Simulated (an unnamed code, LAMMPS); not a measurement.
# Site preference of N in place of O in glassy 67P2O5-20BaO-13Al2O3 (mol %) (86 atoms), part 3 of 4

Aim: make N in place of O at several sites of glassy 67P2O5-20BaO-13Al2O3 (mol %) (86 atoms), relax each, and compare their energies.

unnamed code; Kohn-Sham DFT, PBE, PAW (set soft_1), plane waves.

The cell: 20 P, 3 Ba, 4 Al and 59 O. The quench rate of 20 K/ps is orders of magnitude faster than experiment. The starting topology of bonds comes from the classical model. Only the Γ point is sampled, in a cell whose shortest periodic width is 11 Å. Spin–orbit coupling is left out.

So far. Step 2 (Single point at the start): The r.m.s. force at the start is 1.2 eV/Å. Step 3 (Relaxation): The relaxation converged after 23 steps, 9.03 eV below its start, with a largest force component of 0.043 eV/Å.

## Step 5: N on a site of O, site O66

The site has 1 bonded neighbour (P) at 1.46 Å on average, by cutoffs that count no bonds between two metal atoms or like ions. The change is made in the relaxed cell and the atoms are relaxed again, with spin allowed.

Contents of input.yaml:

```yaml
crystal:
  lattice:
    - [10.77141, 0.0, 0.0]
    - [0.0, 10.77141, 0.0]
    - [0.0, 0.0, 10.77141]
  atoms:
    [... atom lines 1 to 62 left out ...]
    - { symbol: O, position: [0.90926, 0.45246, 0.41248] }
    - { symbol: O, position: [0.45016, 0.21411, 0.63962] }
    - { symbol: O, position: [0.05598, 0.82065, 0.27005] }
    - { symbol: "N", position: [0.04412, 0.25483, 0.3587], spin: 0.6 }
    - { symbol: O, position: [0.83878, 0.83048, 0.91763] }
    - { symbol: O, position: [0.64014, 0.34652, 0.2887] }
    - { symbol: O, position: [0.92859, 0.018, 0.34862] }
    [... atom lines 70 to 86 left out ...]
magnetization:
  spin_polarized: true
kpoints:
  mp_grid: { grid: [1, 1, 1] }
hamiltonian:
  xc: pbe
  pseudopotentials: { kind: paw, paw: { folder: soft_1 } }
scf:
  occupations: { method: fermi_dirac, width: 0.025 }
  lower_state_search: "off"
output:
  forces: true
  eigenvalues: true
relax:
  f_tol: 0.05
  max_steps: 90
```

Command:

```
$ dft run input.yaml --threads 4 --pin off --max-ram 8192MiB --backend cpu --events-out ev --progress --plain --runs-dir out
```

Numbers of over 12 decimals in the logs are rounded to 6 here.

What it wrote:

```text
[...]
Crystal: 86 atoms, lattice volume = 1249.734 Å³
Basis set: ecut = 420 eV, 24303 PW (Γ), exchange–correlation on 144×144×144 points (8 copies of the dense FFT grid, shifted against one another)
Bands: 335, of which v1, the nominal top of the filled ones, is band 248 counted from 1 (247 counted from 0)
Symmetry: 1 space group operations
[...]
k-points: 1
[...]
Starting moments: Σ|m| = 1.2 μB on 2 of 86 sites
[...]
SCF iter   1: F=—  HF=-68509.705101 eV  |F-HF|=—  |Δ(HF+E_count)|=         —  Δρ=5.73e-2 (↑5.52e-2 ↓5.73e-2)  dr2=1.94e2  dr2_m=2.57e-1  M=0.009 μB ∫|m|=0.176 μB  β_m=0.30  ethr=3.10e-3  ⟨swp⟩=14.0  Hψ=4818  notcnv=0  defer=68
[...]
spin=Collinear: Resta preconditioning applied to the charge; magnetization (m = ρ↑ − ρ↓) channel mixes plain (no charge-response kernel on spin).
SCF iter   2: F=—  HF=-68470.862902 eV  |F-HF|=—  |Δ(HF+E_count)|=    3.88e1  Δρ=2.95e-2 (↑2.84e-2 ↓2.95e-2)  dr2=5.81e1  dr2_m=2.73e-1  M=1.000 μB ∫|m|=1.030 μB  β_m=0.30  ethr=3.10e-3  ⟨swp⟩=3.0  Hψ=1266  notcnv=0  defer=162
SCF iter   3: F=—  HF=-68457.157587 eV  |F-HF|=—  |Δ(HF+E_count)|=    1.37e1  Δρ=1.60e-2 (↑1.50e-2 ↓1.60e-2)  dr2=1.30e1  dr2_m=1.50e-1  M=1.000 μB ∫|m|=1.262 μB  β_m=0.30  ethr=3.10e-3  ⟨swp⟩=4.5  Hψ=1507  notcnv=0  defer=166
[...]
SCF iter   8: F=—  HF=-68453.482102 eV  |F-HF|=—  |Δ(HF+E_count)|=   1.79e-2  Δρ=1.14e-3 (↑1.09e-3 ↓1.14e-3)  dr2=3.28e-3  dr2_m=1.34e-2  M=1.000 μB ∫|m|=1.060 μB  β_m=0.30  ethr=3.22e-6  ⟨swp⟩=2.0  Hψ=1062  notcnv=0  defer=156
[...]
spin-set hold released at iteration 8 (site moments contracting): the magnetisation degrees of freedom join the quasi-Newton model from the next iteration; the mixer history was flushed
SCF iter   9: F=—  HF=-68453.489580 eV  |F-HF|=—  |Δ(HF+E_count)|=   7.48e-3  Δρ=8.82e-4 (↑8.21e-4 ↓8.82e-4)  dr2=2.16e-3  dr2_m=7.80e-3  M=1.000 μB ∫|m|=1.061 μB  β_m=0.65  ethr=6.62e-7  ⟨swp⟩=3.0  Hψ=909  notcnv=0  defer=156
SCF iter  10: F=—  HF=-68453.500523 eV  |F-HF|=—  |Δ(HF+E_count)|=   1.09e-2  Δρ=2.55e-4 (↑9.22e-5 ↓2.55e-4)  dr2=6.34e-4  dr2_m=2.14e-4  M=1.000 μB ∫|m|=1.069 μB  β_m=0.82  ethr=4.37e-7  ⟨swp⟩=4.0  Hψ=1388  notcnv=0  defer=156
[...]
SCF iter  14: F=-68453.501218 eV  HF=-68453.501227 eV  |F-HF|=8.19e-6  |Δ(HF+E_count)|=   2.94e-5  Δρ=2.96e-5 (↑2.13e-5 ↓2.96e-5)  dr2=2.66e-5  dr2_m=1.19e-6  M=1.000 μB ∫|m|=1.071 μB  β_m=0.95  ethr=1.26e-8  ⟨swp⟩=22.0  Hψ=6396  notcnv=0
SCF iter  15: F=-68453.501224 eV  HF=-68453.501231 eV  |F-HF|=7.38e-6  |Δ(HF+E_count)|=   4.74e-6  Δρ=1.79e-5 (↑1.51e-5 ↓1.79e-5)  dr2=1.04e-5  dr2_m=2.87e-7  M=1.000 μB ∫|m|=1.071 μB  ethr=5.37e-9  ⟨swp⟩=5.0  Hψ=2641  notcnv=0
SCF 1 converged in 15 iterations: F = -68453.501224 eV  dr2 = 1.04e-5
[...]
relax step   1: F+E_penalty+E_count = -68453.50122394 eV  Δ(F+E_penalty+E_count) = +0.000e0 eV  max|allowed force component| = 4.487e0 eV/Å  Δτ_max = 0.0000 Å  (15 SCF iters, dr2 threshold 6.25e-5 eV, accepted)
[... from here on, the SCF cycles and remarks between the steps are left out ...]
relax step   2: F+E_penalty+E_count = -68453.76082888 eV  Δ(F+E_penalty+E_count) = -2.596e-1 eV  max|allowed force component| = 2.216e0 eV/Å  Δτ_max = 0.0529 Å  (8 SCF iters, dr2 threshold 1.00e-4 eV, accepted)
relax step   3: F+E_penalty+E_count = -68453.85326047 eV  Δ(F+E_penalty+E_count) = -9.243e-2 eV  max|allowed force component| = 4.491e-1 eV/Å  Δτ_max = 0.1185 Å  (8 SCF iters, dr2 threshold 1.00e-4 eV, accepted)
relax step   4: F+E_penalty+E_count = -68453.81416686 eV  Δ(F+E_penalty+E_count) = +3.909e-2 eV  max|allowed force component| = 6.803e-1 eV/Å  Δτ_max = 0.1877 Å  (10 SCF iters, dr2 threshold 1.26e-5 eV, rejected (line search))
relax step   5: F+E_penalty+E_count = -68453.89347872 eV  Δ(F+E_penalty+E_count) = -4.022e-2 eV  max|allowed force component| = 1.740e-1 eV/Å  Δτ_max = 0.0821 Å  (12 SCF iters, accepted)
relax step   6: F+E_penalty+E_count = -68453.89728023 eV  Δ(F+E_penalty+E_count) = -3.802e-3 eV  max|allowed force component| = 1.029e-1 eV/Å  Δτ_max = 0.0264 Å  (10 SCF iters, accepted)
relax step   7: F+E_penalty+E_count = -68453.90404247 eV  Δ(F+E_penalty+E_count) = -6.762e-3 eV  max|allowed force component| = 1.051e-1 eV/Å  Δτ_max = 0.0735 Å  (11 SCF iters, accepted)
relax step   8: F+E_penalty+E_count = -68453.90885397 eV  Δ(F+E_penalty+E_count) = -4.812e-3 eV  max|allowed force component| = 1.114e-1 eV/Å  Δτ_max = 0.0810 Å  (9 SCF iters, dr2 threshold 3.87e-6 eV, accepted)
relax step   9: F+E_penalty+E_count = -68453.91266664 eV  Δ(F+E_penalty+E_count) = -3.813e-3 eV  max|allowed force component| = 9.782e-2 eV/Å  Δτ_max = 0.0592 Å  (8 SCF iters, dr2 threshold 1.24e-5 eV, accepted)
relax step  10: F+E_penalty+E_count = -68453.91661676 eV  Δ(F+E_penalty+E_count) = -3.950e-3 eV  max|allowed force component| = 8.951e-2 eV/Å  Δτ_max = 0.0422 Å  (8 SCF iters, dr2 threshold 7.37e-6 eV, accepted)
[...]
relax step  14: F+E_penalty+E_count = -68453.92887335 eV  Δ(F+E_penalty+E_count) = -3.526e-3 eV  max|allowed force component| = 6.530e-2 eV/Å  Δτ_max = 0.0246 Å  (8 SCF iters, dr2 threshold 4.22e-6 eV, accepted)
relax step  15: F+E_penalty+E_count = -68453.93190535 eV  Δ(F+E_penalty+E_count) = -3.032e-3 eV  max|allowed force component| = 7.893e-2 eV/Å  Δτ_max = 0.0414 Å  (11 SCF iters, accepted)
relax step  16: F+E_penalty+E_count = -68453.93405499 eV  Δ(F+E_penalty+E_count) = -2.150e-3 eV  max|allowed force component| = 5.932e-2 eV/Å  Δτ_max = 0.0346 Å  (7 SCF iters, dr2 threshold 3.25e-6 eV, accepted)
relax step  17: F+E_penalty+E_count = -68453.93608966 eV  Δ(F+E_penalty+E_count) = -2.035e-3 eV  max|allowed force component| = 5.886e-2 eV/Å  Δτ_max = 0.0355 Å  (8 SCF iters, accepted)
relax step  18: F+E_penalty+E_count = -68453.93728793 eV  Δ(F+E_penalty+E_count) = -1.198e-3 eV  max|allowed force component| = 7.383e-2 eV/Å  Δτ_max = 0.0213 Å  (10 SCF iters, accepted)
relax step  19: F+E_penalty+E_count = -68453.93868824 eV  Δ(F+E_penalty+E_count) = -1.400e-3 eV  max|allowed force component| = 5.337e-2 eV/Å  Δτ_max = 0.0150 Å  (6 SCF iters, dr2 threshold 5.37e-6 eV, accepted)
relax step  20: F+E_penalty+E_count = -68453.94017897 eV  Δ(F+E_penalty+E_count) = -1.491e-3 eV  max|allowed force component| = 6.335e-2 eV/Å  Δτ_max = 0.0366 Å  (11 SCF iters, accepted)
relax step  21: F+E_penalty+E_count = -68453.94151344 eV  Δ(F+E_penalty+E_count) = -1.334e-3 eV  max|allowed force component| = 6.035e-2 eV/Å  Δτ_max = 0.0122 Å  (10 SCF iters, accepted)
relax step  22: F+E_penalty+E_count = -68453.93669695 eV  Δ(F+E_penalty+E_count) = +4.816e-3 eV  max|allowed force component| = 1.361e-1 eV/Å  Δτ_max = 0.0917 Å  (10 SCF iters, dr2 threshold 3.31e-6 eV, rejected (line search))
relax step  23: F+E_penalty+E_count = -68453.94406100 eV  Δ(F+E_penalty+E_count) = -2.548e-3 eV  max|allowed force component| = 3.030e-2 eV/Å  Δτ_max = 0.0447 Å  (9 SCF iters, accepted)
relax step  24: F+E_penalty+E_count = -68453.94539118 eV  Δ(F+E_penalty+E_count) = -1.330e-3 eV  max|allowed force component| = 4.589e-2 eV/Å  Δτ_max = 0.0565 Å  (11 SCF iters, accepted)
relax step  25: F+E_penalty+E_count = -68453.94671980 eV  Δ(F+E_penalty+E_count) = -1.329e-3 eV  max|allowed force component| = 1.141e-1 eV/Å  Δτ_max = 0.0673 Å  (11 SCF iters, accepted)
relax step  26: F+E_penalty+E_count = -68453.94826229 eV  Δ(F+E_penalty+E_count) = -1.542e-3 eV  max|allowed force component| = 1.239e-1 eV/Å  Δτ_max = 0.0320 Å  (5 SCF iters, dr2 threshold 1.30e-5 eV, accepted)
relax step  27: F+E_penalty+E_count = -68453.95081447 eV  Δ(F+E_penalty+E_count) = -2.552e-3 eV  max|allowed force component| = 1.936e-1 eV/Å  Δτ_max = 0.1018 Å  (7 SCF iters, dr2 threshold 1.54e-5 eV, accepted)
relax step  28: F+E_penalty+E_count = -68453.95285076 eV  Δ(F+E_penalty+E_count) = -2.036e-3 eV  max|allowed force component| = 1.620e-1 eV/Å  Δτ_max = 0.0235 Å  (4 SCF iters, dr2 threshold 3.75e-5 eV, accepted)
relax step  29: F+E_penalty+E_count = -68453.95477932 eV  Δ(F+E_penalty+E_count) = -1.929e-3 eV  max|allowed force component| = 3.070e-1 eV/Å  Δτ_max = 0.2000 Å  (10 SCF iters, dr2 threshold 1.84e-5 eV, accepted)
relax step  30: F+E_penalty+E_count = -68453.97166105 eV  Δ(F+E_penalty+E_count) = -1.688e-2 eV  max|allowed force component| = 1.200e-1 eV/Å  Δτ_max = 0.0763 Å  (7 SCF iters, dr2 threshold 6.60e-5 eV, accepted)
relax step  31: F+E_penalty+E_count = -68453.97601297 eV  Δ(F+E_penalty+E_count) = -4.352e-3 eV  max|allowed force component| = 9.734e-2 eV/Å  Δτ_max = 0.0250 Å  (10 SCF iters, accepted)
relax step  32: F+E_penalty+E_count = -68453.98054083 eV  Δ(F+E_penalty+E_count) = -4.528e-3 eV  max|allowed force component| = 8.731e-2 eV/Å  Δτ_max = 0.0566 Å  (9 SCF iters, accepted)
relax step  33: F+E_penalty+E_count = -68453.98346711 eV  Δ(F+E_penalty+E_count) = -2.926e-3 eV  max|allowed force component| = 9.155e-2 eV/Å  Δτ_max = 0.0459 Å  (6 SCF iters, dr2 threshold 5.02e-6 eV, accepted)
relax step  34: F+E_penalty+E_count = -68453.97426318 eV  Δ(F+E_penalty+E_count) = +9.204e-3 eV  max|allowed force component| = 1.811e-1 eV/Å  Δτ_max = 0.0858 Å  (8 SCF iters, dr2 threshold 6.74e-6 eV, rejected (line search))
relax step  35: F+E_penalty+E_count = -68453.98746705 eV  Δ(F+E_penalty+E_count) = -4.000e-3 eV  max|allowed force component| = 5.397e-2 eV/Å  Δτ_max = 0.0417 Å  (10 SCF iters, accepted)
relax step  36: F+E_penalty+E_count = -68453.98772541 eV  Δ(F+E_penalty+E_count) = -2.584e-4 eV  max|allowed force component| = 3.362e-2 eV/Å  Δτ_max = 0.0141 Å  (10 SCF iters, accepted)
SCF converged after 10 iterations
Magnetization: 1.0000 μB (248.0000 up, 247.0000 down)
Absolute magnetization: 1.0806 μB (∫|ρ↑−ρ↓|, with the PAW one-centre terms)
[...]
Per-site moments (μB) at R_I (Å): [(-1.502155587375598e-5, 0.618186), (-9.619482036654825e-6, 0.621889), (4.7536498861029725e-6, 0.608758), (3.493729401518572e-5, 0.617225), (1.4861723105368135e-6, 0.604142), [...]
Free energy (F): -68453.987725 eV
[...]
Internal energy: -68453.987725 eV  (E = F + TS)
E sigma→0 (E₀):  -68453.987725 eV
Fermi energy:    4.693158 eV
[...]
Σ components = -68453.987725   (vs F -68453.987725, Δ=0.00e0)
--- Forces (eV/Å), atoms counted from 1 ---
  atom   1  P      0.01312917    -0.00066092     0.00618052
  atom   2  P     -0.00040742    -0.00163604    -0.00075963
  atom   3  P     -0.00868826     0.02332744    -0.00088210
  atom   4  P      0.01774532    -0.01773771     0.02793975
[...]
atom  86  O      0.00750787    -0.00248126     0.00022987
  max |Σ_I F_I| component: 2.18e-5 eV/Å
--- Band table (eV) ---
[...]
--- Relaxed structure (36 steps of the walk, 33 accepted, 0 SCFs on fresh bases) ---
  F+E_penalty+E_count = -68453.98772541 eV   max|allowed force component| = 3.362e-2 eV/Å
  atoms:
    - { symbol: P, position: [0.081571, 0.684867, 0.231750] }
    - { symbol: P, position: [0.836166, 0.090941, 0.780225] }
    - { symbol: P, position: [0.243184, 0.947258, 0.430888] }
    - { symbol: P, position: [0.132813, 0.193993, 0.043842] }
[...]
- { symbol: O, position: [0.938487, 0.052777, 0.692682] }
```

Elapsed: 20 min, on 4 threads of Arm Neoverse V1, shared host; peak memory 2.6 GiB.

The relaxation converged after 36 steps, 0.487 eV below its start, with a largest force component of 0.034 eV/Å.

The surroundings of the N atom, after relaxation, nearest first, numbered as they follow in the input and with coordinates relative to it.

| atom | x | y | z | distance (Å) | bonds | moment (μB) |
| --- | --- | --- | --- | --- | --- | --- |
| N66 | 0.00 | 0.00 | 0.00 | 0.00 | 1 | 0.46 |
| P6 | -0.70 | 0.90 | 1.08 | 1.57 | 4 | 0.00 |
| O46 | 0.52 | 1.74 | 1.87 | 2.60 | 2 | 0.04 |
| O63 | -1.89 | 1.79 | 0.79 | 2.72 | 2 | 0.04 |
| O62 | -1.15 | 0.06 | 2.53 | 2.78 | 2 | 0.00 |
| O51 | 0.00 | -1.78 | -2.16 | 2.80 | 2 | 0.00 |
| O69 | -1.44 | -2.82 | 0.07 | 3.16 | 2 | 0.00 |
| O45 | 2.94 | 1.04 | -0.95 | 3.26 | 1 | 0.00 |
| O30 | -3.14 | -1.04 | 0.63 | 3.37 | 2 | 0.00 |
| O48 | 1.32 | -3.10 | -0.34 | 3.39 | 2 | 0.00 |

The column of bonds counts only the pairs O-P within 2.08 Å, O-Al within 2.27 Å, O-Ba within 3.29 Å, P-N within 1.98 Å; other neighbours, such as metal atoms beside each other in a compound, aren't counted, and periodic images can show an atom twice.

The largest move is 0.71 Å, by O64.

## Step 6: N on a site of O, site O42

The site has 3 bonded neighbours (Ba2P) at 2.39 Å on average. 

input.yaml, the sections that differ from step 5:

```yaml
crystal:
  lattice:
    - [10.77141, 0.0, 0.0]
    - [0.0, 10.77141, 0.0]
    - [0.0, 0.0, 10.77141]
  atoms:
    [... atom lines 1 to 38 left out ...]
    - { symbol: O, position: [0.91936, 0.81736, 0.6094] }
    - { symbol: O, position: [0.6819, 0.17755, 0.13046], spin: 0.6 }
    - { symbol: O, position: [0.48584, 0.2989, 0.11495] }
    - { symbol: "N", position: [0.69848, 0.40686, 0.07438], spin: 0.6 }
    - { symbol: O, position: [0.53986, 0.14697, 0.44839] }
    - { symbol: O, position: [0.33027, 0.97602, 0.83722] }
    - { symbol: O, position: [0.30301, 0.40051, 0.22818] }
    [... atom lines 46 to 86 left out ...]
# magnetization, kpoints, hamiltonian, scf, output, relax: as in step 5
```

What it wrote:

```text
[...]
Crystal: 86 atoms, lattice volume = 1249.734 Å³
Basis set: ecut = 420 eV, 24303 PW (Γ), exchange–correlation on 144×144×144 points (8 copies of the dense FFT grid, shifted against one another)
Bands: 335, of which v1, the nominal top of the filled ones, is band 248 counted from 1 (247 counted from 0)
Symmetry: 1 space group operations
[...]
k-points: 1
[...]
Starting moments: Σ|m| = 2.4 μB on 4 of 86 sites
[...]
SCF iter   1: F=—  HF=-68513.794071 eV  |F-HF|=—  |Δ(HF+E_count)|=         —  Δρ=5.85e-2 (↑5.48e-2 ↓5.85e-2)  dr2=2.03e2  dr2_m=8.44e-1  M=0.018 μB ∫|m|=0.315 μB  β_m=0.30  ethr=3.10e-3  ⟨swp⟩=13.0  Hψ=4547  notcnv=0  defer=123
[...]
spin=Collinear: Kerker preconditioning applied to the charge; magnetization (m = ρ↑ − ρ↓) channel mixes plain (no charge-response kernel on spin).
SCF iter   2: F=—  HF=-68483.742914 eV  |F-HF|=—  |Δ(HF+E_count)|=    3.01e1  Δρ=3.38e-2 (↑3.14e-2 ↓3.38e-2)  dr2=1.00e2  dr2_m=4.25e-1  M=0.028 μB ∫|m|=0.279 μB  β_m=0.30  ethr=3.10e-3  ⟨swp⟩=3.0  Hψ=1244  notcnv=0  defer=164
[...]
SCF iter   4: F=—  HF=-68457.342824 eV  |F-HF|=—  |Δ(HF+E_count)|=    6.23e0  Δρ=1.56e-2 (↑1.27e-2 ↓1.56e-2)  dr2=1.22e1  dr2_m=2.37e-1  M=0.936 μB ∫|m|=1.008 μB  β_m=0.30  ethr=3.10e-3  ⟨swp⟩=4.0  Hψ=817  notcnv=0  defer=162
[...]
SCF iter  11: F=—  HF=-68453.916363 eV  |F-HF|=—  |Δ(HF+E_count)|=   7.75e-3  Δρ=1.11e-3 (↑9.44e-4 ↓1.11e-3)  dr2=7.71e-3  dr2_m=1.13e-2  M=0.988 μB ∫|m|=1.064 μB  β_m=0.30  ethr=3.58e-6  ⟨swp⟩=2.5  Hψ=1101  notcnv=0  defer=162
[...]
SCF iter  13: F=—  HF=-68453.927404 eV  |F-HF|=—  |Δ(HF+E_count)|=   6.92e-3  Δρ=4.99e-4 (↑1.75e-4 ↓4.99e-4)  dr2=6.85e-3  dr2_m=6.34e-4  M=0.996 μB ∫|m|=1.080 μB  β_m=0.57  ethr=8.02e-7  ⟨swp⟩=3.0  Hψ=1355  notcnv=0  defer=162
[...]
SCF iter  17: F=-68453.926760 eV  HF=-68453.926768 eV  |F-HF|=8.21e-6  |Δ(HF+E_count)|=   1.28e-5  Δρ=3.48e-5 (↑1.75e-5 ↓3.48e-5)  dr2=1.66e-5  dr2_m=3.37e-6  M=0.993 μB ∫|m|=1.079 μB  β_m=0.91  ethr=1.26e-8  ⟨swp⟩=25.5  Hψ=5949  notcnv=0
SCF iter  18: F=-68453.926765 eV  HF=-68453.926772 eV  |F-HF|=7.09e-6  |Δ(HF+E_count)|=   4.26e-6  Δρ=2.12e-5 (↑1.50e-5 ↓2.12e-5)  dr2=1.02e-5  dr2_m=8.24e-7  M=0.993 μB ∫|m|=1.079 μB  ethr=3.36e-9  ⟨swp⟩=4.5  Hψ=2547  notcnv=0
SCF 1 converged in 18 iterations: F = -68453.926765 eV  dr2 = 1.02e-5
[...]
relax step   1: F+E_penalty+E_count = -68453.92676527 eV  Δ(F+E_penalty+E_count) = +0.000e0 eV  max|allowed force component| = 2.947e0 eV/Å  Δτ_max = 0.0000 Å  (18 SCF iters, dr2 threshold 6.25e-5 eV, accepted)
[... from here on, the SCF cycles and remarks between the steps are left out ...]
relax step   2: F+E_penalty+E_count = -68454.05471064 eV  Δ(F+E_penalty+E_count) = -1.279e-1 eV  max|allowed force component| = 1.645e0 eV/Å  Δτ_max = 0.1026 Å  (6 SCF iters, dr2 threshold 1.00e-4 eV, accepted)
relax step   3: F+E_penalty+E_count = -68454.12988861 eV  Δ(F+E_penalty+E_count) = -7.518e-2 eV  max|allowed force component| = 2.618e-1 eV/Å  Δτ_max = 0.0642 Å  (8 SCF iters, dr2 threshold 1.00e-4 eV, accepted)
relax step   4: F+E_penalty+E_count = -68454.13885769 eV  Δ(F+E_penalty+E_count) = -8.969e-3 eV  max|allowed force component| = 1.644e-1 eV/Å  Δτ_max = 0.0238 Å  (6 SCF iters, dr2 threshold 4.29e-6 eV, accepted)
relax step   5: F+E_penalty+E_count = -68453.85091311 eV  Δ(F+E_penalty+E_count) = +2.879e-1 eV  max|allowed force component| = 1.280e0 eV/Å  Δτ_max = 0.2000 Å  (11 SCF iters, rejected (line search))
relax step   6: F+E_penalty+E_count = -68454.14575099 eV  Δ(F+E_penalty+E_count) = -6.893e-3 eV  max|allowed force component| = 2.081e-1 eV/Å  Δτ_max = 0.0309 Å  (12 SCF iters, accepted)
relax step   7: F+E_penalty+E_count = -68454.14868056 eV  Δ(F+E_penalty+E_count) = -2.930e-3 eV  max|allowed force component| = 6.381e-2 eV/Å  Δτ_max = 0.0391 Å  (6 SCF iters, dr2 threshold 1.71e-5 eV, accepted)
relax step   8: F+E_penalty+E_count = -68454.14930718 eV  Δ(F+E_penalty+E_count) = -6.266e-4 eV  max|allowed force component| = 5.182e-2 eV/Å  Δτ_max = 0.0071 Å  (9 SCF iters, accepted)
relax step   9: F+E_penalty+E_count = -68454.14973059 eV  Δ(F+E_penalty+E_count) = -4.234e-4 eV  max|allowed force component| = 4.892e-2 eV/Å  Δτ_max = 0.0033 Å  (9 SCF iters, accepted)
SCF converged after 9 iterations
Magnetization: 1.0000 μB (248.0000 up, 247.0000 down)
Absolute magnetization: 1.0867 μB (∫|ρ↑−ρ↓|, with the PAW one-centre terms)
[...]
Per-site moments (μB) at R_I (Å): [(6.680859529056624e-6, 0.618150), (-4.3639925207011215e-7, 0.621573), (-3.523975287455122e-7, 0.608439), (1.2116223848626442e-5, 0.616938), (1.5746415619640113e-7, 0.604060), [...]
Free energy (F): -68454.149731 eV
[...]
Internal energy: -68454.149711 eV  (E = F + TS)
E sigma→0 (E₀):  -68454.149721 eV
Entropy (-TS):   -0.000020 eV (-0.000 meV/atom)
Fermi energy:    3.543657 eV
[...]
Σ components = -68454.149731   (vs F -68454.149731, Δ=0.00e0)
--- Forces (eV/Å), atoms counted from 1 ---
  atom   1  P     -0.00604363     0.00217814    -0.00353144
  atom   2  P     -0.00618628    -0.00222983    -0.00411558
  atom   3  P      0.00205138    -0.00451477    -0.00163875
  atom   4  P      0.01178158     0.00388110     0.00261797
[...]
atom  86  O      0.00194399    -0.00246028     0.00748227
  max |Σ_I F_I| component: 4.95e-5 eV/Å
--- Band table (eV) ---
[...]
--- Relaxed structure (9 steps of the walk, 8 accepted, 0 SCFs on fresh bases) ---
  F+E_penalty+E_count = -68454.14973059 eV   max|allowed force component| = 4.892e-2 eV/Å
  atoms:
    - { symbol: P, position: [0.087343, 0.690763, 0.231924] }
    - { symbol: P, position: [0.828307, 0.096263, 0.782988] }
    - { symbol: P, position: [0.237330, 0.962037, 0.443881] }
    - { symbol: P, position: [0.133667, 0.194693, 0.036192] }
[...]
- { symbol: O, position: [0.930776, 0.051615, 0.698865] }
```

Run time: 5.2 min. Hardware: 4 threads; peak memory 2.5 GiB.

The relaxation converged after 9 steps, 0.223 eV below its start, with a largest force component of 0.049 eV/Å.

[end of part 3 of 4]

[Logs are printed without paths, hosts, clocks, repeated set-up lines and the standing remarks that a program may print on its own settings, such as how far it seeks lower states.]

[Hosts, paths, dates, database ids (printed as entryN), source tags and the programs' standing remarks are cut or masked in the printed files.]
